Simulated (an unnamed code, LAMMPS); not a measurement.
# How settings change the result for liquid (K,Li)2CO3 at 1000 K (186 atoms), part 2 of 4

Aim: see how far forces, energy, pressure and gap of liquid (K,Li)2CO3 at 1000 K (186 atoms) move when the settings change, and what each change costs. A setting counts as converged where the r.m.s. difference of forces stays under 1 % of the r.m.s. force.

unnamed code; Kohn-Sham DFT, PBE, PAW (set soft_2), plane waves.

The cell: 31 C, 93 O, 24 K and 38 Li. The starting topology of bonds comes from the classical model. Sampling is at Γ alone, for a cell whose shortest periodic width is 14 Å.

So far. Step 3 (Plane-wave single point): The r.m.s. force component of 2.3 eV/Å and the pressure of 4.2 GPa set the scale for the differences below.

### Step 4. Spin polarised

Spin is switched on, but no starting moments are typed.

Contents of input.yaml:

```yaml
crystal:
  lattice:
    - [13.88403, 0.0, 0.0]
    - [0.0, 13.88403, 0.0]
    - [0.0, 0.0, 13.88403]
  atoms:
    [... the 186 atom lines of step 3 ...]
kpoints:
  mp_grid: { grid: [1, 1, 1] }
hamiltonian:
  xc: pbe
scf:
  occupations: { method: gaussian, width: 0.05 }
  lower_state_search: "off"
output:
  forces: true
  stress: true
  populations: true
  dos:
    method: { smearing: { sigma: 0.1 } }
    de: 0.1
    projected: { site_lists: { C: [C], K: [K], Li: [Li], O: [O] } }
  eigenvalues: true
magnetization:
  spin_polarized: true
```

Run with:

```sh
$ dft run input.yaml --threads 8 --pin off --max-ram 15872MiB --backend cpu --events-out ev --progress --plain --runs-dir out
```

Numbers of over 12 decimals in the logs are rounded to 6 here.

The program printed:

```text
[...]
Crystal: 186 atoms, lattice volume = 2676.373 Å³
Basis set: ecut = 420 eV, 52299 PW (Γ), exchange–correlation on 192×192×192 points (8 copies of the dense FFT grid, shifted against one another)
Bands: 692, of which v1, the nominal top of the filled ones, is band 506 counted from 1 (505 counted from 0)
Symmetry: 1 space group operations
[...]
k-points: 1
[...]
SCF iter   1: F=—  HF=-105363.723185 eV  |F-HF|=—  |Δ(HF+E_count)|=         —  Δρ=3.74e-2 (↑3.74e-2 ↓3.74e-2)  dr2=1.80e2  dr2_m=0.00e0  M=0.000 μB ∫|m|=0.000 μB  β_m=0.30  ethr=3.10e-3  ⟨swp⟩=6.0  Hψ=3049  notcnv=0  defer=158
[...]
spin=Collinear: Resta preconditioning applied to the charge; magnetization (m = ρ↑ − ρ↓) channel mixes plain (no charge-response kernel on spin).
SCF iter   2: F=—  HF=-105326.385704 eV  |F-HF|=—  |Δ(HF+E_count)|=    3.73e1  Δρ=2.34e-2 (↑2.34e-2 ↓2.34e-2)  dr2=7.40e1  dr2_m=0.00e0  M=0.000 μB ∫|m|=0.000 μB  β_m=0.52  ethr=3.10e-3  ⟨swp⟩=2.0  Hψ=1249  notcnv=0  defer=177
SCF iter   3: F=—  HF=-105303.455533 eV  |F-HF|=—  |Δ(HF+E_count)|=    2.29e1  Δρ=6.81e-3 (↑6.81e-3 ↓6.81e-3)  dr2=7.51e0  dr2_m=0.00e0  M=0.000 μB ∫|m|=0.000 μB  β_m=0.59  ethr=3.10e-3  ⟨swp⟩=4.0  Hψ=1794  notcnv=0  defer=181
[...]
SCF iter  15: F=—  HF=-105302.303624 eV  |F-HF|=—  |Δ(HF+E_count)|=   3.35e-7  Δρ=1.11e-6 (↑1.11e-6 ↓1.11e-6)  dr2=1.24e-7  dr2_m=0.00e0  M=0.000 μB ∫|m|=0.000 μB  β_m=0.67  ethr=1.08e-10  ⟨swp⟩=2.0  Hψ=943  notcnv=0  defer=177
SCF iter  16: F=-105302.303624 eV  HF=-105302.303624 eV  |F-HF|=3.77e-9  |Δ(HF+E_count)|=   2.18e-9  Δρ=3.75e-7 (↑3.75e-7 ↓3.75e-7)  dr2=1.53e-8  dr2_m=0.00e0  M=0.000 μB ∫|m|=0.000 μB  ethr=9.88e-12  ⟨swp⟩=15.0  Hψ=3881  notcnv=0
SCF 1 converged in 16 iterations: F = -105302.303624 eV  dr2 = 1.53e-8
[...]
SCF converged after 16 iterations
Magnetization: 0.0000 μB (506.0000 up, 506.0000 down)
Absolute magnetization: 0.0000 μB (∫|ρ↑−ρ↓|)
[...]
Per-site moments (μB) at R_I (Å): [(0.0, 0.470755), (0.0, 0.503546), (0.0, 0.542189), (0.0, 0.470755), (0.0, 0.519837), (0.0, 0.525044), (0.0, 0.519837), (0.0, 0.572657), [...]
Free energy (F): -105302.303624 eV
[...]
Internal energy: -105302.303624 eV  (E = F + TS)
E sigma→0 (E₀):  -105302.303624 eV
Fermi energy:    3.854037 eV
[...]
Σ components = -105302.303624   (vs F -105302.303624, Δ=0.00e0)
--- Forces (eV/Å), atoms counted from 1 ---
  atom   1  C     -2.48388306     5.73716507    -5.11740365
  atom   2  O     -4.95597725    -4.11011540    -7.77541586
  atom   3  O     -0.71893314    -0.42189462    -0.38708226
  atom   4  O     10.15428072    -2.03283321    12.23603608
[...]
atom 186  Li    -0.07681925    -0.61630086     0.22851916
  max |Σ_I F_I| component: 1.09e-5 eV/Å
--- Stress (GPa, compression-positive) ---
        4.196930       0.204720       1.649802
        0.204720       4.192271      -0.780251
        1.649802      -0.780251       4.302068
  P = ⅓ Tr σ = 4.2304 GPa (42.304 kbar)
--- Band table (eV) ---
[...]
--- Löwdin populations: 186 sites ---
  site symbol       q [e]    m [muB]
     0      C      3.3253     0.0000
     1      O      6.6641     0.0000
     2      O      6.7085     0.0000
[...]
185     Li      2.2471     0.0000
  spilling = 0.009207 (of n_electrons = 1012.000000)
```

The job ended after 87 s (8 threads of Arm Neoverse V1, shared host; peak memory 7.3 GiB).

The program notes that spin was on with no starting moments.

Keys that differ from the reference: magnetization.spin_polarized = true and scf.lower_state_search = "off".

Forces differ from the reference by 0.007 meV/Å r.m.s., 3.0e-4 % of their size. It took 87 s and 16 cycles; the reference's time can't be set against it, since the two runs asked for unlike analyses. The run ended on the unpolarised solution; from a start without moments that doesn't show that none is preferred.

Numbers from this run:

```yaml
free_energy: -105302.3036 eV
free_energy_per_atom: -566.1414 eV/atom
scf_cycles: 16
pressure: 4.23 GPa
r_m_s_force_component: 2.302 eV/Å
longest_force: 16.03 eV/Å
fermi_energy: 3.854 eV
spacing_of_highest_filled_and_lowest_empty_level: 1.542 eV
spilling_of_the_projection: 0.009207
```

Length of the force by element and coordination:

| element | coordination | atoms | mean length of the force (eV/Å) | spread | least | most |
| --- | --- | --- | --- | --- | --- | --- |
| C | all | 31 | 4.73 | 1.98 | 1.21 | 8.82 |
| K | all | 24 | 0.580 | 0.281 | 0.239 | 1.32 |
| K | 5 | 4 | 0.647 | 0.407 | 0.258 | 1.32 |
| K | 6 | 10 | 0.526 | 0.232 | 0.239 | 0.934 |
| K | 7 | 6 | 0.587 | 0.287 | 0.305 | 1.15 |
| K | 8 | 3 | 0.659 | 0.211 | 0.400 | 0.917 |
| K | 9 | 1 | 0.574 | 0 | 0.574 | 0.574 |
| Li | all | 38 | 0.683 | 0.302 | 0.22 | 1.36 |
| Li | 3 | 6 | 0.796 | 0.253 | 0.358 | 1.17 |
| Li | 4 | 20 | 0.724 | 0.360 | 0.22 | 1.36 |
| Li | 5 | 11 | 0.540 | 0.121 | 0.347 | 0.698 |
| Li | 6 | 1 | 0.735 | 0 | 0.735 | 0.735 |
| O | all | 93 | 3.80 | 2.87 | 0.676 | 16.0 |
| O | 2 | 1 | 2.38 | 0 | 2.38 | 2.38 |
| O | 3 | 8 | 3.95 | 2.02 | 1.64 | 7.06 |
| O | 4 | 43 | 3.78 | 3.04 | 0.676 | 16.0 |
| O | 5 | 37 | 3.70 | 2.67 | 0.837 | 11.2 |
| O | 6 | 4 | 5.02 | 4.07 | 1.40 | 11.9 |

Löwdin charges by element and coordination (they lack the spilled electrons, 0.050 e an atom on average):

| element | coordination | atoms | mean charge (e) | spread | least | most |
| --- | --- | --- | --- | --- | --- | --- |
| C | all | 31 | 0.645 | 0.0212 | 0.596 | 0.685 |
| K | all | 24 | 0.848 | 0.0118 | 0.834 | 0.871 |
| K | 5 | 4 | 0.854 | 0.0031 | 0.848 | 0.857 |
| K | 6 | 10 | 0.853 | 0.0116 | 0.840 | 0.871 |
| K | 7 | 6 | 0.844 | 0.0122 | 0.834 | 0.870 |
| K | 8 | 3 | 0.836 | 0.0012 | 0.835 | 0.838 |
| K | 9 | 1 | 0.834 | 0 | 0.834 | 0.834 |
| Li | all | 38 | 0.776 | 0.0134 | 0.753 | 0.805 |
| Li | 3 | 6 | 0.794 | 0.0081 | 0.781 | 0.805 |
| Li | 4 | 20 | 0.772 | 0.0113 | 0.753 | 0.792 |
| Li | 5 | 11 | 0.774 | 0.0099 | 0.761 | 0.791 |
| Li | 6 | 1 | 0.754 | 0 | 0.754 | 0.754 |
| O | all | 93 | -0.651 | 0.0437 | -0.783 | -0.561 |
| O | 2 | 1 | -0.580 | 0 | -0.580 | -0.580 |
| O | 3 | 8 | -0.636 | 0.0401 | -0.706 | -0.561 |
| O | 4 | 43 | -0.644 | 0.0416 | -0.735 | -0.567 |
| O | 5 | 37 | -0.659 | 0.0414 | -0.783 | -0.588 |
| O | 6 | 4 | -0.689 | 0.0512 | -0.755 | -0.611 |

States in the cell by windows of 1 eV, zero at the Fermi level; the larger projections on atomic orbitals stand beside the total:

| from (eV) | to (eV) | total up | total down | O p | C p | O s | K p |
| --- | --- | --- | --- | --- | --- | --- | --- |
| -14 | -13 | 40.5 | 40.5 | 0.8 | 0.1 | 0.1 | 79.6 |
| -13 | -11 | 0.0 | 0.0 | 0.0 | 0.0 | 0.0 | 0.0 |
| -11 | -10 | 0.1 | 0.1 | 0.2 | 0.0 | 0.1 | 0.0 |
| -10 | -9 | 18.6 | 18.6 | 20.8 | 0.8 | 9.8 | 0.2 |
| -9 | -8 | 26.6 | 26.6 | 31.0 | 8.4 | 9.1 | 0.3 |
| -8 | -7 | 64.3 | 64.3 | 82.4 | 26.8 | 15.0 | 0.5 |
| -7 | -6 | 14.4 | 14.4 | 18.4 | 6.2 | 3.4 | 0.1 |
| -6 | -5 | 0.0 | 0.0 | 0.0 | 0.0 | 0.0 | 0.0 |
| -5 | -4 | 19.7 | 19.7 | 37.1 | 0.2 | 0.2 | 0.1 |
| -4 | -3 | 69.5 | 69.5 | 133.0 | 0.5 | 0.4 | 0.3 |
| -3 | -2 | 38.7 | 38.7 | 74.9 | 0.3 | 0.2 | 0.1 |
| -2 | -1 | 23.9 | 23.9 | 46.8 | 0.0 | 0.1 | 0.0 |
| -1 | 0 | 3.2 | 3.2 | 6.2 | 0.0 | 0.0 | 0.0 |
| 0 | 1 | 1.0 | 1.0 | 0.8 | 0.6 | 0.1 | 0.0 |
| 1 | 2 | 1.1 | 1.1 | 0.3 | 0.2 | 0.3 | 0.0 |
| 2 | 3 | 10.3 | 10.3 | 4.1 | 4.2 | 1.1 | 0.1 |
| 3 | 4 | 22.5 | 22.5 | 9.6 | 10.7 | 1.6 | 0.1 |
| 4 | 5 | 31.2 | 31.2 | 9.4 | 9.6 | 1.7 | 0.1 |

Between -26 and -14 eV lie 249 more states.

The stored curve holds about 888 of the 1012 electrons; the rest, give or take the few that broadening carries across the Fermi level, lie in deeper levels below its range.

The levels nearest the highest filled one (over half full), pooled over k-points and spins:

| level less the highest filled one (eV) | occupation |
| --- | --- |
| -0.151 | 1 |
| -0.151 | 1 |
| -0.119 | 1 |
| -0.119 | 1 |
| 0 | 1 |
| 0 | 1 |
| 1.54 | 0 |
| 1.54 | 0 |
| 2.58 | 0 |
| 2.58 | 0 |
| 2.89 | 0 |
| 2.89 | 0 |

### Step 5. Functional LDA

LDA has no gradient correction and tends to overbind.

This step: Kohn-Sham DFT, LDA, PAW (set soft_2), plane waves (unnamed code).

input.yaml, the sections that differ from step 4:

```yaml
hamiltonian:
  xc: lda
scf:
  occupations: { method: gaussian, width: 0.05 }
output:
  forces: true
  stress: true
  populations: intrinsic
  dos:
    method: { smearing: { sigma: 0.15 } }
    de: 0.1
    projected: { site_lists: { C: [C], K: [K], Li: [Li], O: [O] } }
  eigenvalues: true
# crystal, kpoints: as in step 4
# magnetization: removed
```

The program printed:

```text
[...]
Crystal: 186 atoms, lattice volume = 2676.373 Å³
Basis set: ecut = 420 eV, 52299 PW (Γ)
Bands: 692, of which v1, the nominal top of the filled ones, is band 506 counted from 1 (505 counted from 0)
Symmetry: 1 space group operations
[...]
k-points: 1
[...]
SCF iter   1: F=—  HF=-102810.493703 eV  |F-HF|=—  |Δ(HF+E_count)|=         —  Δρ=1.07e-2  dr2=2.78e0  ethr=1.77e-3  ⟨swp⟩=6.0  Hψ=2975  notcnv=0  defer=89
[...]
SCF iter  11: F=—  HF=-102809.476512 eV  |F-HF|=—  |Δ(HF+E_count)|=   1.76e-7  Δρ=2.22e-6  dr2=1.20e-7  ethr=9.88e-12  ⟨swp⟩=14.0  Hψ=4031  notcnv=0
SCF iter  12: F=-102809.476512 eV  HF=-102809.476512 eV  |F-HF|=1.34e-9  |Δ(HF+E_count)|=   1.03e-8  Δρ=7.25e-7  dr2=1.42e-8  ethr=9.88e-12  ⟨swp⟩=4.0  Hψ=1895  notcnv=0
SCF 1 converged in 12 iterations: F = -102809.476512 eV  dr2 = 1.42e-8
[...]
SCF converged after 12 iterations
Free energy (F): -102809.476512 eV
[...]
Internal energy: -102809.476512 eV  (E = F + TS)
E sigma→0 (E₀):  -102809.476512 eV
Fermi energy:    3.419875 eV
[...]
Σ components = -102809.476512   (vs F -102809.476512, Δ=0.00e0)
--- Forces (eV/Å), atoms counted from 1 ---
  atom   1  C     -2.30258291     5.54031043    -5.04999744
  atom   2  O     -4.78438285    -3.53429687    -7.21594984
  atom   3  O     -0.69115545    -0.97912125    -0.40129863
  atom   4  O      9.47379001    -1.72786642    11.45423022
[...]
atom 186  Li    -0.17332696    -0.59492352     0.26982000
  max |Σ_I F_I| component: 1.11e-4 eV/Å
--- Stress (GPa, compression-positive) ---
       -0.680595       0.168650       1.506006
        0.168650      -1.001843      -0.612877
        1.506006      -0.612877      -0.568584
  P = ⅓ Tr σ = -0.7503 GPa (-7.503 kbar)
--- Band table (eV) ---
[...]
--- intrinsic populations: 186 sites ---
  site symbol       q [e]
     0      C      3.3885
     1      O      6.7486
     2      O      6.7846
[...]
185     Li      2.2620
  spilling = 0.000000 (of n_electrons = 1012.000000)
```

The job ended after 58 s (8 threads; peak memory 4.3 GiB; 7.5 min of CPU time).

Forces differ from the reference by 309 meV/Å r.m.s., 13 % of their size; the pressure by -5.0 GPa and the gap by -0.11 eV.

### Step 6. Cutoff 250 eV

The basis is cut, and this run measures the price in accuracy. It goes from 420 to 250 eV.

This step: Kohn-Sham DFT, PBE, PAW (set soft_2), plane waves (unnamed code).

input.yaml, the sections that differ from step 5:

```yaml
hamiltonian:
  xc: pbe
output:
  forces: true
  stress: true
  populations: true
  dos:
    method: { smearing: { sigma: 0.08 } }
    de: 0.1
    projected: { site_lists: { C: [C], K: [K], Li: [Li], O: [O] } }
  eigenvalues: true
basis:
  ecutwfc: "250 eV"
# crystal, kpoints, scf: as in step 5
```

The program printed:

```text
Warning: basis.ecutwfc = 250 eV is below the records' recommended 420 eV, and the density's cutoff is lower with it unless basis.ecutrho_ratio is high enough to keep the records' density cutoff: compare with a run at a higher cutoff
[...]
Crystal: 186 atoms, lattice volume = 2676.373 Å³
Basis set: ecut = 250 eV, 23871 PW (Γ), exchange–correlation on 144×144×144 points (8 copies of the dense FFT grid, shifted against one another)
Bands: 692, of which v1, the nominal top of the filled ones, is band 506 counted from 1 (505 counted from 0)
Symmetry: 1 space group operations
[...]
k-points: 1
[...]
SCF iter   1: F=—  HF=-105100.207872 eV  |F-HF|=—  |Δ(HF+E_count)|=         —  Δρ=4.59e-2  dr2=1.71e1  ethr=1.77e-3  ⟨swp⟩=5.0  Hψ=2693  notcnv=0  defer=166
[...]
SCF iter  12: F=-105096.065033 eV  HF=-105096.065033 eV  |F-HF|=2.33e-9  |Δ(HF+E_count)|=   5.43e-8  Δρ=1.01e-6  dr2=2.59e-8  ethr=9.88e-12  ⟨swp⟩=15.0  Hψ=4240  notcnv=0
SCF 1 converged in 12 iterations: F = -105096.065033 eV  dr2 = 2.59e-8
[...]
SCF converged after 12 iterations
Free energy (F): -105096.065033 eV
[...]
Internal energy: -105096.065033 eV  (E = F + TS)
E sigma→0 (E₀):  -105096.065033 eV
Fermi energy:    3.867720 eV
[...]
--- Forces (eV/Å), atoms counted from 1 ---
  atom   1  C     -1.76191521     4.61952889    -4.39769590
  atom   2  O     -4.96344327    -3.93167466    -7.66020488
  atom   3  O     -0.71579820     0.09372286    -0.38153096
  atom   4  O      9.42315914    -1.42770958    11.47612429
  atom   5  C      0.78359297    -1.24870845     2.79115620
  atom   6  O      1.51320053     0.48875670     0.41054343
  atom   7  O     -2.24795571     0.13290870    -1.69385418
  atom   8  O     -0.25116823     0.97021457    -1.76074244
  atom   9  C     -0.31675130    -2.91876401    -0.55245938
  atom  10  O     -1.21031897    -0.56886365    -1.53309162
  atom  11  O      0.94240673     2.73925698     2.96683508
  atom  12  O      0.47891056     0.55383676    -0.55267350
  atom  13  C     -2.71623568     0.64958217     0.52036294
  atom  14  O      0.10788065     0.47232355     0.13512704
[...]
atom 185  Li    -0.00481157     0.30984010     0.05530187
  atom 186  Li    -0.11156840    -0.58788002     0.18464211
  max |Σ_I F_I| component: 8.33e-4 eV/Å
--- Stress (GPa, compression-positive) ---
        4.473102       0.269972       1.552617
        0.269973       4.575368      -0.710608
        1.552617      -0.710607       4.691618
  P = ⅓ Tr σ = 4.5800 GPa (45.800 kbar)
--- Band table (eV) ---
[...]
--- Löwdin populations: 186 sites ---
  site symbol       q [e]
     0      C      3.2894
     1      O      6.6897
     2      O      6.7321
[...]
185     Li      2.2396
  spilling = 0.008500 (of n_electrons = 1012.000000)
```

Run time: 34 s. Hardware: 8 threads; peak memory 2.4 GiB; 4.4 min of CPU time.

The program notes that the cutoff lies under the one recommended for these potentials.

Forces differ from the reference by 282 meV/Å r.m.s., 12 % of their size, far over a tolerance of 1 %; the energy by +1109 meV/atom, the pressure by +0.35 GPa and the gap by +0.017 eV. The setting is coarser than the default on purpose.

[end of part 2 of 4]

[Logs are printed without paths, hosts, clocks, repeated set-up lines and the standing remarks that a program may print on its own settings, such as how far it seeks lower states.]

[Hosts, paths, dates, database ids (printed as entryN), source tags and the programs' standing remarks are cut or masked in the printed files.]
